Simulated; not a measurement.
## LiV in the B2 ordering: lattice stability ahead of a resistivity run

The plan: relax LiV in the B2 ordering, check its phonons, and, if the lattice is stable, compute its Eliashberg function and ρ(T).

Program: an electronic-structure code. Level of theory: DFT PBEsol, scalar-relativistic, plane waves, PAW. Results are calculated unless marked as measured.

The structure was built from a prototype and need not be the compound's stable phase.

## (1) Starting point

The structure is cubic, space group Pm-3m (No. 221). The conventional cell has a = 3.272 Å, b = 3.272 Å, c = 3.272 Å, α = 90.00°, β = 90.00°, γ = 90.00°. Li has 8 V at 2.83 Å nearest. V has 8 Li at 2.83 Å nearest. Farther neighbours are not listed.

## (2) Rough relaxation

Large forces or a large pressure at the start call for a first relaxation with loose thresholds.

Input file input.yaml:

```yaml
crystal:
  lattice:
    - [3.27188, 0.0, 0.0]
    - [0.0, 3.27188, 0.0]
    - [0.0, 0.0, 3.27188]
  atoms:
    - { symbol: Li, position: [0.0, 0.0, 0.0] }
    - { symbol: V, position: [0.5, 0.5, 0.5] }
kpoints:
  mp_grid: { grid: [6, 6, 6] }
hamiltonian:
  xc: pbesol
scf:
  occupations: { method: gaussian, width: 0.1 }
output:
  forces: true
  stress: true
  eigenvalues: true
relax:
  adjacent_minimum: "off"
  f_tol: 0.05
  max_steps: 80
  cell: { stress_tol: 0.5 }
```

Run with:

```bash
$ dft run input.yaml --threads 4 --pin off --max-ram 8192MiB --backend cpu --events-out ev --progress --plain --runs-dir out
```

Numbers of over 12 decimals in the logs are rounded to 6 here.

What it wrote:

```text
The last accepted step is kept in <dir> (removed where the run ends without a failure and the disk answers)
Engine: dft, aarch64-unknown-linux-gnu
Pseudopotentials: kind: paw
Pseudopotential: Li, paw, valence charge 3, recommended cutoff 420 eV (normal), Li.paw
Pseudopotential: V, paw, valence charge 13, recommended cutoff 420 eV (normal), V.paw
Functional definition: PBEsol
  exchange = pbesol_x
  correlation = pbesol_c
Crystal: 2 atoms, lattice volume = 35.026 Å³
Basis set: ecut = 420 eV, 691 PW (Γ), exchange–correlation on 48×48×48 points (8 copies of the dense FFT grid, shifted against one another)
Bands: 12, of which v1, the nominal top of the filled ones, is band 8 counted from 1 (7 counted from 0)
Symmetry: 48 space group operations
Space group: Pm-3m (ITA 221), of the structure as read, at distance tolerance 3.3e-5 Å
k-points: 20 of 216
Non-local potential: Li, projectors of the file, l = 0: 3, l = 1: 2, l = 2: 1
Non-local potential: V, projectors of the file, l = 0: 3, l = 1: 2, l = 2: 3, l = 3: 1
PAW form: soft (Blöchl's): semilocal exchange-correlation on the pseudo side does not see the compensation charge
PAW frozen core: V, regenerated for the run's functional, and the local potential with it (the file was generated under x = pbe(κ = 0.804, μ = 0.219515), c = pbe(β = 0.066725))
PAW one-centre angular grid: Li, 110 points (default); XC on 64 Gauss nodes
PAW one-centre angular grid: V, 590 points (default); XC on 64 Gauss nodes
Initial density: superposition of atomic densities (neutral atoms: chi_scale 0, normalization atom), corrected by the library's trained network
Initial wavefunctions: pseudopotential atomic-orbital guess
Functional: x = pbesol(κ = 0.804, μ = 0.123457), c = pbesol(β = 0.046)
SCF iter   1: F=—  HF=-3086.010027 eV  |F-HF|=—  |Δ(HF+E_count)|=         —  Δρ=7.19e-3  dr2=1.62e-2  ethr=1.77e-3  ⟨swp⟩=3.1  Hψ=1102  notcnv=0
preconditioner: auto → none  [insulator: Δε(μ)=0.139 eV  Ē_g=2.542 eV  σ=0.100 eV  W_gap=0.65  n_scr=6 (ndim 8)  ℏωp=15.4 eV  f_vac=0.000  D(μ)=1.79/eV (n_scr^D=18)  ε∞_Penn≈37.6]
SCF iter   2: F=—  HF=-3086.006917 eV  |F-HF|=—  |Δ(HF+E_count)|=   3.11e-3  Δρ=1.81e-3  dr2=1.02e-3  ethr=1.01e-4  ⟨swp⟩=1.9  Hψ=432  notcnv=0  defer=1
SCF iter   3: F=—  HF=-3086.006726 eV  |F-HF|=—  |Δ(HF+E_count)|=   1.91e-4  Δρ=1.57e-4  dr2=3.16e-6  ethr=6.39e-6  ⟨swp⟩=2.0  Hψ=377  notcnv=0  defer=1
SCF iter   4: F=—  HF=-3086.006696 eV  |F-HF|=—  |Δ(HF+E_count)|=   2.98e-5  Δρ=2.83e-5  dr2=1.92e-7  ethr=1.97e-8  ⟨swp⟩=2.2  Hψ=376  notcnv=0  defer=1
iter 5 did not close the SCF: its close was put off for the readings that it lacked (scf_convergence_deferred on its scf_iter line)
SCF iter   5: F=-3086.006696 eV  HF=-3086.006696 eV  |F-HF|=1.82e-8  |Δ(HF+E_count)|=   1.45e-8  Δρ=7.81e-6  dr2=1.83e-8  ethr=1.20e-9  ⟨swp⟩=2.4  Hψ=324  notcnv=0  defer=1
SCF iter   6: F=-3086.006696 eV  HF=-3086.006696 eV  |F-HF|=3.84e-10  |Δ(HF+E_count)|=   3.33e-9  Δρ=1.19e-6  dr2=3.79e-10  ethr=1.14e-10  ⟨swp⟩=2.1  Hψ=713  notcnv=0
SCF 1 converged in 6 iterations: F = -3086.006696 eV  dr2 = 3.79e-10
  greatest PAW one-centre occupation: 1.000 electrons in one spin orbital (limit 2), on the Li atom at site 0 (counted from 0), in its partial waves of l = 0
relax step   1: F+E_penalty+E_count = -3086.00669578 eV  Δ(F+E_penalty+E_count) = +0.000e0 eV  max|allowed force component| = 2.153e-29 eV/Å  Δτ_max = 0.0000 Å  P = -14.259 GPa  Ω = 35.026 Å³  (6 SCF iters, dr2 threshold 1.00e-7 eV, accepted)
Crystal: 2 atoms, lattice volume = 30.149 Å³
Basis set: ecut = 420 eV, 619 PW (Γ), exchange–correlation on 48×48×48 points (8 copies of the dense FFT grid, shifted against one another)
Initial density: handed on by an earlier stage of this run
Initial wavefunctions: those handed on with the density
iter 1 solved again at ethr=8.45e-4 eV; its pass at ethr=3.10e-3 eV (dr2=1.35e-1 eV) is discarded
SCF iter   1: F=—  HF=-3086.417933 eV  |F-HF|=—  |Δ(HF+E_count)|=         —  Δρ=1.93e-2  dr2=1.36e-1  ethr=8.45e-4  ⟨swp⟩=1.0  Hψ=1476  notcnv=0
preconditioner: auto → none  [insulator: Δε(μ)=0.179 eV  Ē_g=2.990 eV  σ=0.100 eV  W_gap=0.76  n_scr=6 (ndim 8)  ℏωp=16.6 eV  f_vac=0.000  D(μ)=1.07/eV (n_scr^D=6)  ε∞_Penn≈31.7]
SCF iter   2: F=—  HF=-3086.396393 eV  |F-HF|=—  |Δ(HF+E_count)|=   2.15e-2  Δρ=5.42e-3  dr2=1.18e-2  ethr=8.45e-4  ⟨swp⟩=2.0  Hψ=340  notcnv=0
SCF iter   3: F=—  HF=-3086.394733 eV  |F-HF|=—  |Δ(HF+E_count)|=   1.66e-3  Δρ=4.52e-4  dr2=1.86e-5  ethr=7.40e-5  ⟨swp⟩=2.0  Hψ=279  notcnv=0
SCF iter   4: F=—  HF=-3086.394734 eV  |F-HF|=—  |Δ(HF+E_count)|=   8.20e-7  Δρ=9.70e-5  dr2=2.54e-6  ethr=1.16e-7  ⟨swp⟩=2.0  Hψ=400  notcnv=0
iter 5 did not close the SCF: its close was put off for the readings that it lacked (scf_convergence_deferred on its scf_iter line)
SCF iter   5: F=-3086.394734 eV  HF=-3086.394734 eV  |F-HF|=1.49e-7  |Δ(HF+E_count)|=   1.27e-7  Δρ=2.26e-5  dr2=1.63e-7  ethr=1.59e-8  ⟨swp⟩=2.1  Hψ=298  notcnv=0
SCF iter   6: F=-3086.394734 eV  HF=-3086.394734 eV  |F-HF|=3.72e-9  |Δ(HF+E_count)|=   2.62e-8  Δρ=3.58e-6  dr2=4.16e-9  ethr=1.02e-9  ⟨swp⟩=2.1  Hψ=733  notcnv=0
SCF 2 converged in 6 iterations: F = -3086.394734 eV  dr2 = 4.16e-9
relax step   2: F+E_penalty+E_count = -3086.39473377 eV  Δ(F+E_penalty+E_count) = -3.880e-1 eV  max|allowed force component| = 1.151e-29 eV/Å  Δτ_max = 0.0000 Å  P = -10.528 GPa  Ω = 30.149 Å³  energy of the carried Pulay correction = +5.428e-4 eV  (6 SCF iters, dr2 threshold 2.00e-7 eV, accepted)
Crystal: 2 atoms, lattice volume = 25.747 Å³
Basis set: ecut = 420 eV, 485 PW (Γ), exchange–correlation on 48×48×48 points (8 copies of the dense FFT grid, shifted against one another)
iter 1 solved again at ethr=6.14e-4 eV; its pass at ethr=3.10e-3 eV (dr2=9.83e-2 eV) is discarded
SCF iter   1: F=—  HF=-3086.598978 eV  |F-HF|=—  |Δ(HF+E_count)|=         —  Δρ=1.83e-2  dr2=9.90e-2  ethr=6.14e-4  ⟨swp⟩=1.0  Hψ=1482  notcnv=0
preconditioner: auto → none  [insulator: Δε(μ)=0.246 eV  Ē_g=3.466 eV  σ=0.100 eV  W_gap=0.84  n_scr=6 (ndim 8)  ℏωp=17.9 eV  f_vac=0.000  D(μ)=0.75/eV (n_scr^D=6)  ε∞_Penn≈27.8]
SCF iter   2: F=—  HF=-3086.582023 eV  |F-HF|=—  |Δ(HF+E_count)|=   1.70e-2  Δρ=5.28e-3  dr2=8.79e-3  ethr=6.14e-4  ⟨swp⟩=2.0  Hψ=348  notcnv=0
SCF iter   3: F=—  HF=-3086.580727 eV  |F-HF|=—  |Δ(HF+E_count)|=   1.30e-3  Δρ=5.32e-4  dr2=2.27e-5  ethr=5.50e-5  ⟨swp⟩=2.0  Hψ=279  notcnv=0
SCF iter   4: F=—  HF=-3086.580740 eV  |F-HF|=—  |Δ(HF+E_count)|=   1.29e-5  Δρ=6.25e-5  dr2=7.73e-7  ethr=1.42e-7  ⟨swp⟩=2.0  Hψ=362  notcnv=0
iter 5 did not close the SCF: its close was put off for the readings that it lacked (scf_convergence_deferred on its scf_iter line)
SCF iter   5: F=-3086.580740 eV  HF=-3086.580740 eV  |F-HF|=5.77e-8  |Δ(HF+E_count)|=   6.41e-8  Δρ=1.62e-5  dr2=6.39e-8  ethr=4.83e-9  ⟨swp⟩=2.9  Hψ=401  notcnv=0
SCF iter   6: F=-3086.580740 eV  HF=-3086.580740 eV  |F-HF|=4.40e-10  |Δ(HF+E_count)|=   1.25e-8  Δρ=1.39e-6  dr2=4.95e-10  ethr=3.99e-10  ⟨swp⟩=2.0  Hψ=729  notcnv=0
SCF 3 converged in 6 iterations: F = -3086.580740 eV  dr2 = 4.95e-10
relax step   3: F+E_penalty+E_count = -3086.58073980 eV  Δ(F+E_penalty+E_count) = -1.860e-1 eV  max|allowed force component| = 4.220e-30 eV/Å  Δτ_max = 0.0000 Å  P = -1.693 GPa  Ω = 25.747 Å³  energy of the carried Pulay correction = +1.108e-3 eV  (6 SCF iters, dr2 threshold 2.00e-7 eV, accepted)
[...]
relax step   4: F+E_penalty+E_count = -3086.58364563 eV  Δ(F+E_penalty+E_count) = -2.906e-3 eV  max|allowed force component| = 1.693e-29 eV/Å  Δτ_max = 0.0000 Å  P = +0.224 GPa  Ω = 25.147 Å³  energy of the carried Pulay correction = +1.191e-3 eV  (6 SCF iters, dr2 threshold 2.00e-7 eV, accepted)
Basis set: ecut = 420 eV, 461 PW (Γ), exchange–correlation on 40×40×40 points (8 copies of the dense FFT grid, shifted against one another)
Initial wavefunctions: pseudopotential atomic-orbital guess (no wavefunctions were taken with the density)
iter 1 solved again at ethr=1.79e-8 eV; its pass at ethr=3.10e-3 eV (dr2=2.87e-6 eV) is discarded
SCF iter   1: F=—  HF=-3086.582472 eV  |F-HF|=—  |Δ(HF+E_count)|=         —  Δρ=3.25e-4  dr2=3.09e-6  ethr=1.79e-8  ⟨swp⟩=2.8  Hψ=1751  notcnv=0
preconditioner: auto → none  [insulator: Δε(μ)=0.213 eV  Ē_g=3.470 eV  σ=0.100 eV  W_gap=0.73  n_scr=6 (ndim 8)  ℏωp=18.1 eV  f_vac=0.000  D(μ)=0.70/eV (n_scr^D=6)  ε∞_Penn≈28.3]
SCF iter   2: F=—  HF=-3086.582506 eV  |F-HF|=—  |Δ(HF+E_count)|=   3.31e-5  Δρ=1.64e-4  dr2=9.62e-7  ethr=1.79e-8  ⟨swp⟩=2.0  Hψ=399  notcnv=0
SCF iter   3: F=—  HF=-3086.582513 eV  |F-HF|=—  |Δ(HF+E_count)|=   7.42e-6  Δρ=1.50e-5  dr2=4.51e-8  ethr=6.01e-9  ⟨swp⟩=2.0  Hψ=398  notcnv=0
SCF iter   4: F=—  HF=-3086.582513 eV  |F-HF|=—  |Δ(HF+E_count)|=  1.84e-10  Δρ=4.16e-6  dr2=2.55e-9  ethr=2.82e-10  ⟨swp⟩=2.1  Hψ=280  notcnv=0
iter 5 did not close the SCF: its close was put off for the readings that it lacked (scf_convergence_deferred on its scf_iter line)
SCF iter   5: F=-3086.582513 eV  HF=-3086.582513 eV  |F-HF|=9.09e-13  |Δ(HF+E_count)|=  5.55e-10  Δρ=1.69e-7  dr2=1.60e-12  ethr=1.59e-11  ⟨swp⟩=2.2  Hψ=317  notcnv=0
SCF iter   6: F=-3086.582513 eV  HF=-3086.582513 eV  |F-HF|=4.55e-13  |Δ(HF+E_count)|=  3.64e-12  Δρ=1.38e-8  dr2=3.46e-14  ethr=1.00e-12  ⟨swp⟩=1.2  Hψ=568  notcnv=0
SCF 5 converged in 6 iterations: F = -3086.582513 eV  dr2 = 3.46e-14
relax step   5: F+E_penalty+E_count = -3086.58251298 eV  Δ(F+E_penalty+E_count) = +1.133e-3 eV  max|allowed force component| = 2.528e-29 eV/Å  Δτ_max = 0.0000 Å  P = +0.220 GPa  Ω = 25.147 Å³  stress off target by 2.20e-1 GPa  SCF on the basis re-selected at this cell (its energy is not comparable with the rows above)  (6 SCF iters)
basis re-selected at this cell: Δ(F+E_penalty+E_count) = +1.133e-3 eV, ΔP = -0.004 GPa vs the last step (what re-selecting the basis moved, of the pressure what is left beyond the Pulay correction that the steps carried, after the strain that the cell walked since its last selection, with what the two solves' SCF thresholds leave and, on support functions, any second-order correction that the steps lacked; it is no measure of the basis error at this ecutwfc). The dense FFT grid was sized anew with the basis: this SCF ran on 20×20×20 points, the steps before it on 24×24×24, so part of this shift can come from that change (see relax.cell in the input reference). [rest of the remark cut]
SCF converged after 6 iterations
Free energy (F): -3086.582513 eV
Harris-Foulkes:  -3086.582513 eV  (|F-HF|=4.55e-13)
Internal energy: -3086.578997 eV  (E = F + TS)
E sigma→0 (E₀):  -3086.580755 eV
Entropy (-TS):   -0.003516 eV (-1.758 meV/atom)
Fermi energy:    10.063616 eV
--- Per-component energies (eV) ---
  E_band       = -288.874133
  E_kinetic    = 357.060992
  E_local      = -1272.729160  (includes V_loc(G=0)·N_el)
  E_nonlocal   = -75.115430
  E_hartree    = 543.896006
  E_xc         = -138.836986
  E_vxc        = -176.954245  (∫ρ·V_xc dr)
  E_paw        = -1106.160385  (= ΣΔE_a)
  E_vpaw       = -208.928589  (= ΣTr[D̂ρ^β])
  E_aug_tail   = 0.000296  (compensation charges beyond the density's cutoff)
  E_ewald      = -1394.844009
  E_core_change = 0.149679  (= ΣΔE_core)
  E_smearing   = -0.003516  (= −TS)
  E_closure    = -0.000000  (closes the sum)
  Σ components = -3086.582513   (vs F -3086.582513, Δ=0.00e0)
--- Forces (eV/Å), atoms counted from 1 ---
  atom   1  Li    -0.00000000    -0.00000000     0.00000000
  atom   2  V      0.00000000     0.00000000    -0.00000000
  max |Σ_I F_I| component: 5.04e-29 eV/Å
--- Stress (GPa, compression-positive) ---
        0.219736       0.000000      -0.000000
        0.000000       0.219736       0.000000
       -0.000000       0.000000       0.219736
  P = ⅓ Tr σ = 0.2197 GPa (2.197 kbar)
--- Band table (eV; the first three rows and the last of 20) ---
  k-point 0: bands = [... 4 lower, -27.5981, 4.7186, 8.8401, 8.8401, 11.8232, 11.8232, 11.8232, 18.8112]
  k-point 1: bands = [... 4 lower, -27.5936, 5.1248, 8.9599, 8.9860, 11.4577, 11.4577, 11.8499, 16.9528]
  k-point 2: bands = [... 4 lower, -27.5846, 6.0464, 9.2136, 9.3439, 10.8490, 10.8490, 11.9039, 14.5110]
  k-point 19: bands = [... 4 lower, -27.7545, 8.1939, 8.1939, 8.1939, 12.6439, 12.6439, 16.5042, 16.5042]
--- Relaxed structure (4 steps of the walk, 4 accepted, 1 SCFs on fresh bases) ---
  F+E_penalty+E_count = -3086.58251298 eV   max|allowed force component| = 2.528e-29 eV/Å   (the final SCF, on the basis selected at the relaxed cell)
  cell:  # Å, volume = 25.1474 Å³
    - [2.929752, 0, 0]
    - [0, 2.929752, 0]
    - [0, 0, 2.929752]
  atoms:
    - { symbol: Li, position: [0, 0, 0] }
    - { symbol: V, position: [0.500000, 0.500000, 0.500000] }
```

The job ended after 1.3 s (4 threads of Arm Neoverse V2, shared host; peak memory 0.29 GiB).

This run has no spin polarisation, although V can carry a moment.

Step by step:

| step | energy less that of the first step (eV) | largest force component (eV/Å) | pressure (GPa) | volume (Å³) |
| --- | --- | --- | --- | --- |
| 1 | 0.0000 | 0.0000 | -14.26 | 35.03 |
| 2 | -0.3880 | 0.0000 | -10.53 | 30.15 |
| 3 | -0.5740 | 0.0000 | -1.69 | 25.75 |
| 4 | -0.5770 | 0.0000 | 0.22 | 25.15 |
| 5* | -0.5758 | 0.0000 | 0.22 | 25.15 |

Relaxation steps marked * repeat the geometry before them on a plane-wave basis chosen anew for their cell, so energy and pressure can jump there.

The run keeps the 48 symmetry operations that it works with, so distortions that break them were not tested.

| conventional cell, symmetrised | before | after | change |
| --- | --- | --- | --- |
| a (Å) | 3.272 | 2.930 | -10.5 % |
| b (Å) | 3.272 | 2.930 | -10.5 % |
| c (Å) | 3.272 | 2.930 | -10.5 % |
| volume (Å³/atom) | 17.51 | 12.57 | -28.2 % |

Final coordinates:

```xyz
2
Lattice="2.9298 0.0000 0.0000 0.0000 2.9298 0.0000 0.0000 0.0000 2.9298" Properties=species:S:1:pos:R:3 pbc="T T T"
Li    0.0000    0.0000    0.0000
V     1.4649    1.4649    1.4649
```

Numbers from this step:

```yaml
pressure: 0.2197 GPa
volume_per_atom: 12.57 Å³
metallic_on_mesh: yes
gap_on_the_k_mesh: 0 eV
```

The largest force is now zero by symmetry and the largest stress component 0.22 GPa.

## (3) Relaxing cell and atoms

The structure is brought to rest under this functional.

Input file input.yaml:

```yaml
crystal:
  lattice:
    - [2.9297520396, 0.0, 0.0]
    - [0.0, 2.9297520396, 0.0]
    - [0.0, 0.0, 2.9297520396]
  atoms:
    - { symbol: Li, position: [0.0, 0.0, 0.0] }
    - { symbol: V, position: [0.5, 0.5, 0.5] }
kpoints:
  mp_grid: { grid: [10, 10, 10] }
hamiltonian:
  xc: pbesol
scf:
  occupations: { method: gaussian, width: 0.1 }
output:
  forces: true
  stress: true
  eigenvalues: true
  write_density: true
  write_potential: true
  elf: true
  volumetric_format: npy
relax:
  adjacent_minimum: "off"
  f_tol: 0.005
  max_steps: 80
  cell: { stress_tol: 0.05 }
```

What it wrote:

```text
[the first part of the log is left out]
  E_xc         = -138.774546
  E_vxc        = -176.869532  (∫ρ·V_xc dr)
  E_paw        = -1106.116971  (= ΣΔE_a)
  E_vpaw       = -208.847803  (= ΣTr[D̂ρ^β])
  E_aug_tail   = 0.000301  (compensation charges beyond the density's cutoff)
  E_ewald      = -1392.002144
  E_core_change = 0.149679  (= ΣΔE_core)
  E_smearing   = -0.009775  (= −TS)
  E_closure    = -0.000000  (closes the sum)
  Σ components = -3086.554404   (vs F -3086.554404, Δ=0.00e0)
[...]
--- Stress (GPa, compression-positive) ---
        0.000968      -0.000000      -0.000000
       -0.000000       0.000968      -0.000000
       -0.000000      -0.000000       0.000968
  P = ⅓ Tr σ = 0.0010 GPa (0.010 kbar)
--- Band table (eV; the first three rows and the last of 56) ---
[...]
--- Relaxed structure (3 steps of the walk, 3 accepted, 1 SCFs on fresh bases) ---
[...]
cell:  # Å, volume = 25.3017 Å³
    - [2.935733, 0, 0.0]
    - [0, 2.935733, 0]
    - [0, 0, 2.935733]
  atoms:
    - { symbol: Li, position: [0, 0, 0] }
    - { symbol: V, position: [0.5, 0.5, 0.5] }
```

Run time: 1.5 s. Hardware: 4 threads; peak memory 0.31 GiB.

The steps of the relaxation:

| step | energy less that of the first step (eV) | largest force component (eV/Å) | pressure (GPa) | volume (Å³) |
| --- | --- | --- | --- | --- |
| 1 | 0.0000 | 0.0000 | 0.52 | 25.15 |
| 2 | -0.0002 | 0.0000 | 0.05 | 25.29 |
| 3 | -0.0002 | 0.0000 | 0.00 | 25.30 |
| 4 | -0.0003 | 0.0000 | 0.00 | 25.30 |

The log counts 1 steps on a newly chosen plane-wave basis, not all of them marked here; energy and pressure can jump at such steps.

| conventional cell, symmetrised | before | after | change |
| --- | --- | --- | --- |
| a (Å) | 2.930 | 2.936 | +0.2 % |
| b (Å) | 2.930 | 2.936 | +0.2 % |
| c (Å) | 2.930 | 2.936 | +0.2 % |
| volume (Å³/atom) | 12.57 | 12.65 | +0.6 % |

The relaxed structure:

```cif
data_structure
_symmetry_space_group_name_H-M 'P 1'
_symmetry_Int_Tables_number 1
_cell_length_a 2.9357
_cell_length_b 2.9357
_cell_length_c 2.9357
_cell_angle_alpha 90.000
_cell_angle_beta 90.000
_cell_angle_gamma 90.000
_cell_volume 25.30
loop_
_atom_site_label
_atom_site_type_symbol
_atom_site_fract_x
_atom_site_fract_y
_atom_site_fract_z
_atom_site_occupancy
Li1 Li 0.00000 0.00000 0.00000 1
V2 V 0.50000 0.50000 0.50000 1
```

Numbers from this step:

| Property | Result |
| --- | --- |
| pressure | 9.68e-4 GPa |
| volume per atom | 12.65 Å³ |

ELF in the ac plane at fractional y = 0.500, with atoms of V within 0.2 Å of it. It is the smooth field of the valence electrons, not physical close to the nuclei.

Ten even steps from '0' (0.13) to '9' (0.76):
```
887654333345678
876421111112467
764100122100146
652001577510025
541015899851014
531158999985113
431279999997213
431279999997213
531158999985113
541015899851014
652001577510025
764100122100146
876421111112467
887654333345678
988765544556788
```
Columns run along a (2.9 Å), rows up along c (2.9 Å). Atoms in or near the plane, at fractional coordinates: V at (0.50, 0.50).

Electrostatic potential energy in the ac plane at fractional y = 0.500, with atoms of V within 0.2 Å of it. With pseudopotentials it is smooth inside the atoms' cores, unlike the true potential.

Values in eV, 15 rows by 15 columns:
```
 13  13  12  12  11  10   9   9   9   9  10  11  12  12  13
 13  12  12  11   9   8   7   6   6   7   8   9  11  12  12
 12  12  11   9   6   2  -3  -7  -7  -3   2   6   9  11  12
 12  11   9   6  -1 -11 -18 -20 -20 -18 -11  -1   6   9  11
 11  10   8   2 -11 -21 -23 -22 -22 -23 -21 -11   2   8  10
 11   9   7  -3 -18 -23 -21 -17 -17 -21 -23 -18  -3   7   9
 11   9   6  -7 -20 -22 -17 -12 -12 -17 -22 -20  -7   6   9
 11   9   6  -7 -20 -22 -17 -12 -12 -17 -22 -20  -7   6   9
 11   9   7  -3 -18 -23 -21 -17 -17 -21 -23 -18  -3   7   9
 11  10   8   2 -11 -21 -23 -22 -22 -23 -21 -11   2   8  10
 12  11   9   6  -1 -11 -18 -20 -20 -18 -11  -1   6   9  11
 12  12  11   9   6   2  -3  -7  -7  -3   2   6   9  11  12
 13  12  12  11   9   8   7   6   6   7   8   9  11  12  12
 13  13  12  12  11  10   9   9   9   9  10  11  12  12  13
 13  13  13  12  12  11  11  11  11  11  11  12  12  13  13
```
Columns run along a (2.9 Å; values clipped at the 3rd and 97th percentile), rows up along c (2.9 Å). Atoms in or near the plane, at fractional coordinates: V at (0.50, 0.50).

Valence density in the ac plane at fractional y = 0.500, with atoms of V within 0.2 Å of it. It is the smooth field of the valence electrons, not physical close to the nuclei.

Ten even steps from '_' (0 e/Å³) to '@' (15 e/Å³):
```
______________________________
______________________________
______________________________
______________....____________
__________..::----::..________
__________::++####++::________
________..--##@@@@##--..______
________..--##@@@@##--..______
__________::++####++::________
__________..::----::..________
______________....____________
______________________________
______________________________
______________________________
______________________________
```
Columns run along a (2.9 Å), rows up along c (2.9 Å). Atoms in or near the plane, at fractional coordinates: V at (0.50, 0.50).

The largest force is now zero by symmetry and the largest stress component 9.7e-4 GPa, small enough for phonons.

[end of part 1 of 2]

[Logs are printed without paths, hosts, clocks, repeated set-up lines and the standing remarks that a program may print on its own settings, such as how far it seeks lower states.]

[Hosts, paths, dates, database ids (printed as entryN), source tags and the programs' standing remarks are cut or masked in the printed files.]
